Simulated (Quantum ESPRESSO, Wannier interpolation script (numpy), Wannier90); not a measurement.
# Spin Hall response of honeycomb sheet of Sn, part 2 of 3

How well does honeycomb sheet of Sn turn a charge current into a spin current?

Quantum ESPRESSO and Wannier90; PBE, plane waves, spinors with spin–orbit coupling; Wannier interpolation.

So far. Step 3 (Relaxation): Over 10 geometries the lattice constant goes from 4.674 to 4.652 Å and the thickness between the outer atoms from 0.86 to 0.87 Å; the total force ends at 0.0063 eV/Å. Step 4 (SCF on spinors): The run, held to time reversal, converged; its Fermi energy lies at -0.88 eV on this program's zero.

## (8) Wannier90

Level of this step: PBE plane-wave DFT on spinors with spin-orbit coupling, PseudoDojo norm-conserving fully relativistic potentials; Wannier functions (Wannier90).

The subspace is chosen for smoothness across the zone with the frozen states kept; with no localisation steps the functions are the projections of the trial orbitals on that subspace.

w.win reads:

```
num_wann = 16
num_bands = 54
exclude_bands = 1-20
dis_win_max = 10.6
dis_froz_max = 2.29
dis_num_iter = 40
dis_conv_tol = 1e-7
dis_mix_ratio = 0.8
num_iter = 0
conv_tol = 1e-6
conv_window = 4
num_print_cycles = 50
guiding_centres = true
spinors = true
spn_formatted = true
write_u_matrices = true
begin projections
f=0.333333,0.666667,0.531662:s;p
f=0.666667,0.333333,0.468338:s;p
end projections
begin unit_cell_cart
ang
 4.65212542 0.00000000 0.00000000
 -2.32606271 4.02885880 0.00000000
 0.00000000 0.00000000 13.70000000
end unit_cell_cart
begin atoms_frac
Sn 0.33333333 0.66666667 0.53166165
Sn 0.66666667 0.33333333 0.46833835
end atoms_frac
mp_grid = 4 4 1
begin kpoints
 0.0000000000 0.0000000000 0.0000000000
 0.0000000000 0.2500000000 0.0000000000
 0.0000000000 0.5000000000 0.0000000000
 ... (the rest of the uniform mesh)
end kpoints
```

Launch:

```console
$ OMP_NUM_THREADS=1 mpirun -n 4 wannier90.x w > wannier90.out
```

Output:

```text
[excerpt: banners, tables of k-points and intermediate centres left out]
                                    SYSTEM
                                    ------
                              Lattice Vectors (Ang)
                    a_1     4.652125   0.000000   0.000000
                    a_2    -2.326063   4.028859   0.000000
                    a_3     0.000000   0.000000  13.700000
                   Unit Cell Volume:     256.77576  (Ang^3)
                        Reciprocal-Space Vectors (Ang^-1)
                    b_1     1.350605   0.779772  -0.000000
                    b_2     0.000000   1.559545   0.000000
                    b_3     0.000000  -0.000000   0.458627
 *----------------------------------------------------------------------------*
 |   Site       Fractional Coordinate          Cartesian Coordinate (Ang)     |
 +----------------------------------------------------------------------------+
 | sn   1   0.33333   0.66667   0.53166   |   -0.00000   2.68591   7.28376    |
 | sn   2   0.66667   0.33333   0.46834   |    2.32606   1.34295   6.41624    |
 *----------------------------------------------------------------------------*
                                ------------
                                K-POINT GRID
[... cut ...]
 Initial State
      0     0.429E+02     0.0000000000       42.8922557746       0.13  <-- CONV
 Final State
  WF centre and spread    1  ( -0.000022,  2.685919,  7.254137 )     1.89033838
  WF centre and spread    2  ( -0.000022,  2.685919,  7.254137 )     1.89033838
  WF centre and spread    3  ( -0.000000,  2.685906,  7.427177 )     3.26628335
  WF centre and spread    4  ( -0.000000,  2.685906,  7.427177 )     3.26628335
  WF centre and spread    5  (  0.000022,  2.868100,  7.369464 )     2.78316816
  WF centre and spread    6  (  0.000022,  2.868100,  7.369464 )     2.78316816
  WF centre and spread    7  ( -0.000001,  2.496955,  7.369463 )     2.78327409
  WF centre and spread    8  ( -0.000001,  2.496955,  7.369463 )     2.78327409
  WF centre and spread    9  (  2.326085,  1.342940,  6.445863 )     1.89033836
  WF centre and spread   10  (  2.326085,  1.342940,  6.445863 )     1.89033836
  WF centre and spread   11  (  2.326063,  1.342953,  6.272823 )     3.26628334
  WF centre and spread   12  (  2.326063,  1.342953,  6.272823 )     3.26628334
  WF centre and spread   13  (  2.326041,  1.160758,  6.330536 )     2.78316815
  WF centre and spread   14  (  2.326041,  1.160758,  6.330536 )     2.78316815
  WF centre and spread   15  (  2.326063,  1.531904,  6.330537 )     2.78327408
  WF centre and spread   16  (  2.326063,  1.531904,  6.330537 )     2.78327408
  Sum of centres and spreads ( 18.608502, 32.230870,109.600000 )    42.89225581
         Spreads (Ang^2)       Omega I      =    29.274180881
        ================       Omega D      =     0.239611201
                               Omega OD     =    13.378463693
    Final Spread (Ang^2)       Omega Total  =    42.892255775
 Writing checkpoint file w.chk... done
 *---------------------------------------------------------------------------*
 |                               PLOTTING                                    |
 *---------------------------------------------------------------------------*
 *===========================================================================*
 *===========================================================================*
 All done: wannier90 exiting
```

Wannier90's subspace iteration was stopped at its cap, which is common practice; the check of the interpolation is the first test of the model.

This step gave:

- gauge-invariant spread: 29.27 Å²
- diagonal spread: 0.2396 Å²
- off-diagonal spread: 13.38 Å²
- total spread: 42.89 Å²

## (9) Check of the interpolation

Before any sum the model is held against the path.

w.win reads:

```
(the same file with)
geninterp = true
```

Launch:

```console
$ OMP_NUM_THREADS=1 postw90.x w > geninterp.out
```

Output:

```text
[excerpt: banners, tables of k-points and intermediate centres left out]
                                    SYSTEM
                                    ------
                              Lattice Vectors (Ang)
                    a_1     4.652125   0.000000   0.000000
                    a_2    -2.326063   4.028859   0.000000
                    a_3     0.000000   0.000000  13.700000
                   Unit Cell Volume:     256.77576  (Ang^3)
                        Reciprocal-Space Vectors (Ang^-1)
                    b_1     1.350605   0.779772  -0.000000
                    b_2     0.000000   1.559545   0.000000
                    b_3     0.000000  -0.000000   0.458627
 *----------------------------------------------------------------------------*
 |   Site       Fractional Coordinate          Cartesian Coordinate (Ang)     |
 +----------------------------------------------------------------------------+
 | sn   1   0.33333   0.66667   0.53166   |   -0.00000   2.68591   7.28376    |
 | sn   2   0.66667   0.33333   0.46834   |    2.32606   1.34295   6.41624    |
 *----------------------------------------------------------------------------*
 *-------------------------------- POSTW90 -----------------------------------*
 |  Number of Wannier Functions               :                16             |
 |  Number of electrons per state             :                 1             |
 |  Scissor shift applied to conduction bands :             0.000             |
 |  Number of valence bands                   :       not defined             |
 |  Fermi energy (eV)                         :             0.000             |
 |  Output verbosity (1=low, 5=high)          :                 1             |
 |  Timing Level (1=low, 5=high)              :                 1             |
[... cut ...]
 *----------------------------------------------------------------------------*
 *----------------------------------------------------------------------------*
 *------------------------Generic Band Interpolation--------------------------*
 |  Compute Properties at given k-points      :                 T             |
 |  Calculate band gradients                  :                 F             |
 |  Write data into a single file             :                 T             |
 *----------------------------------------------------------------------------*
 *---------------------------------- K-MESH ----------------------------------*
 +----------------------------------------------------------------------------+
 |                    Distance to Nearest-Neighbour Shells                    |
 |                    ------------------------------------                    |
 |          Shell             Distance (Ang^-1)          Multiplicity         |
 |          -----             -----------------          ------------         |
 +----------------------------------------------------------------------------+
 | The b-vectors are chosen automatically                                     |
 | The following shells are used:                       1,  2                 |
 +----------------------------------------------------------------------------+
 |                        Shell   # Nearest-Neighbours                        |
 |                        -----   --------------------                        |
 |                          1               6                                 |
 |                          2               2                                 |
 +----------------------------------------------------------------------------+
 | Completeness relation is fully satisfied [Eq. (B1), PRB 56, 12847 (1997)]  |
 +----------------------------------------------------------------------------+
 |                  b_k Vectors (Ang^-1) and Weights (Ang^2)                  |
 |                  ----------------------------------------                  |
 |            No.         b_k(x)      b_k(y)      b_k(z)        w_b           |
 |            ---        --------------------------------     --------        |
 +----------------------------------------------------------------------------+
 |                           b_k Directions (Ang^-1)                          |
 |                           -----------------------                          |
 |            No.           x           y           z                         |
 |            ---        --------------------------------                     |
 +----------------------------------------------------------------------------+
 Reading restart information from file w.chk :
 written on   at 00:52:30 ... done
 *---------------------------------------------------------------------------*
 |                      Generic Band Interpolation routines                  |
 *---------------------------------------------------------------------------*
 |                                All done.                                  |
 *---------------------------------------------------------------------------*
 *===========================================================================*
 *===========================================================================*
 All done: postw90 exiting
```

Wannier model against the run's bands. Electronic bands along the path, in eV, zero at the Fermi level; # counts the bands kept:

```
  point     #3     #4     #5     #6     #7     #8    #9   #10
      Γ  -0.62  -0.62  -0.15  -0.15   0.15   0.15  1.85  1.85
halfway  -1.73  -1.73  -1.12  -1.12   1.28   1.28  1.81  1.81
      M  -1.63  -1.63  -1.15  -1.15   0.42   0.42  1.40  1.40
halfway  -2.45  -2.45  -0.74  -0.74   0.29   0.29  2.98  2.98
      K  -2.70  -2.70  -0.24  -0.24  -0.16  -0.16  4.76  4.76
halfway  -1.85  -1.85  -1.53  -1.53   1.42   1.42  2.65  2.65
      Γ  -0.62  -0.62  -0.15  -0.15   0.15   0.15  1.85  1.85
```

The same for DFT:

```
point     #3     #4     #5     #6     #7     #8    #9   #10
    Γ  -0.62  -0.62  -0.15  -0.15   0.15   0.15  1.85  1.85
    M  -1.63  -1.63  -1.15  -1.15   0.42   0.42  1.40  1.40
    K  -2.91  -2.91  -0.22  -0.22  -0.14  -0.14  3.58  3.58
    Γ  -0.62  -0.62  -0.15  -0.15   0.15   0.15  1.85  1.85
```

This step gave:

```
miss along the path near the Fermi energy, r.m.s.  : 0.0294 eV
miss along the path near the Fermi energy, largest : 0.1094 eV
```

## (10) Interpolation on dense meshes

Now the model is summed over the zone. Several meshes show the convergence; the finer ones use the symmetry of the state to skip equivalent points.

A script takes Wannier90's subspace and gauge as they are, with no iterations of its own, and reads the exact spin matrices. Pairs of states closer than 0.02 eV are damped in the spin and orbital sums (the key broadening serves the optics alone). Meshes are rounded to multiples of the Wannier mesh, and the results are averaged over the point group, which imposes its zeros and equalities. The cell holds 13.7 Å along the normal, vacuum included. Logs give S/cm of that cell; tables and results give the sheet's conductance, and components with a current or field along the normal have no meaning.

berry.in reads:

```
seed = w
model = wannier90
reduce_mesh = true
fermi_energy = -0.86277
temperature = 300
threads = 4
meshes = 40 40 1  88 88 1  128 128 1
outer_window = -10.49 10.6
frozen_window = -10.49 2.29
broadening = 0.05
filled_bands = 8
```

Launch:

```console
$ python berry.py berry.in
```

Output:

```text
Wannier interpolation of Berry-phase quantities

 bands 54, functions 16, k-points 16 (4 4 1), neighbours 8
 states in the outer window: 38 to 50; frozen: 10 to 14
 subspace: Omega_I = 29.2742 A^2 [...]; least singular value of the projections 5.17e-01; [...]; share on the trial orbitals 0.9273
 total spread 42.8923 A^2
   n      centre (A)                     spread (A^2)
   1    0.0000    2.6859    7.2541     1.8903
   2    0.0000    2.6859    7.2541     1.8903
   3    0.0000    2.6859    7.4272     3.2663
   4    0.0000    2.6859    7.4272     3.2663
   5    0.0000    2.8681    7.3695     2.7832
   6    0.0000    2.8681    7.3695     2.7832
[...]
sums are averaged over 24 operations of the point group (12 with time reversal)
 model ready after 0 s

 anomalous Hall conductivity at the Fermi level (S/cm)
   mesh            T = 0: yz          zx          xy    |  T: yz          zx          xy       seconds   points summed
   40   40    1          0.0         0.0         0.0  |         0.0         0.0         0.0       0.4      1600
   88   88    1          0.0         0.0         0.0  |         0.0         0.0         0.0       0.2       832
  128  128    1          0.0         0.0         0.0  |         0.0         0.0         0.0       0.4      1632
 mesh 40 40 1: spin Hall z:xy x:yz y:zx      67.3       4.2       7.6; orbital    -459.0     260.2     165.1; Nernst   0.000   0.000   0.000
 mesh 88 88 1: spin Hall z:xy x:yz y:zx      64.1       4.2       7.7; orbital    -458.5     259.7     165.1; Nernst   0.000   0.000   0.000
 mesh 128 128 1: spin Hall z:xy x:yz y:zx      64.4       4.2       7.7; orbital    -458.5     259.7     165.1; Nernst   0.000   0.000   0.000
 largest part removed by the averaging on the shifted mesh 40 40 1 (noise of model and mesh): ahc 0, shc 0, ohc 13

 at the Fermi level, T = 300 K: states below 8.030, density of states 0.288 /eV a cell
[...]
plasma energies xx yy zz (eV):    0.923    0.923    0.000
[...]
spin Hall conductivity ((hbar/e) S/cm); rows current, columns field
   x         3.3        0.0        0.0
             0.0       -3.3        4.2
             0.0       -7.7        0.0
   y         0.0       -3.3       -4.2
            -3.3        0.0        0.0
             7.7        0.0        0.0
   z         0.0       64.4        0.0
           -64.4        0.0        0.0
             0.0        0.0        0.0
 orbital (atom-centred) Hall conductivity ((hbar/e) S/cm); rows current, columns field
   x       302.7        0.0        0.0
             0.0     -302.7      259.7
             0.0     -165.1        0.0
   y         0.0     -302.7     -259.7
          -302.7        0.0        0.0
           165.1        0.0        0.0
   z         0.0     -458.5        0.0
           458.5        0.0        0.0
             0.0        0.0        0.0
[...]
hybrid Wannier centres of the lowest 8 bands of the model
   normal  place   least direct gap (eV)   Z2
   b3      0.0          0.104                  1

 done after 1 s
```

Elapsed: 1.8 s, on 4 threads; peak memory 0.1 GiB.

The coarse mesh showed a gap, so the Fermi energy was left as typed; on the dense mesh the bands cross it and the electron count is off, so these sums are not taken as properties.

Read from the output:

```yaml
least_singular_value_of_the_projections: 0.5170
miss_along_the_path_near_the_fermi_energy_r_m_s: 0.0294 eV
miss_along_the_path_near_the_fermi_energy_largest: 0.1094 eV
```

(Continued in part 3 of 3.)

[Logs and program files are shortened in this print: banners, set-up blocks, solver, clock and traceback lines can be left out without a mark of their own.]

[Logs are printed without paths, hosts, clocks, repeated set-up lines and the standing remarks that a program may print on its own settings, such as how far it seeks lower states.]

[Hosts, paths, dates, database ids (printed as entryN), source tags and the programs' standing remarks are cut or masked in the printed files.]

[Where a cell is said to come from a database of computed structures, the database is the Materials Project.]

[Lattice constants of own cells that a recipe calls measured were typed without a cited source.]

[This study's Quantum ESPRESSO runs used version 7.5.]
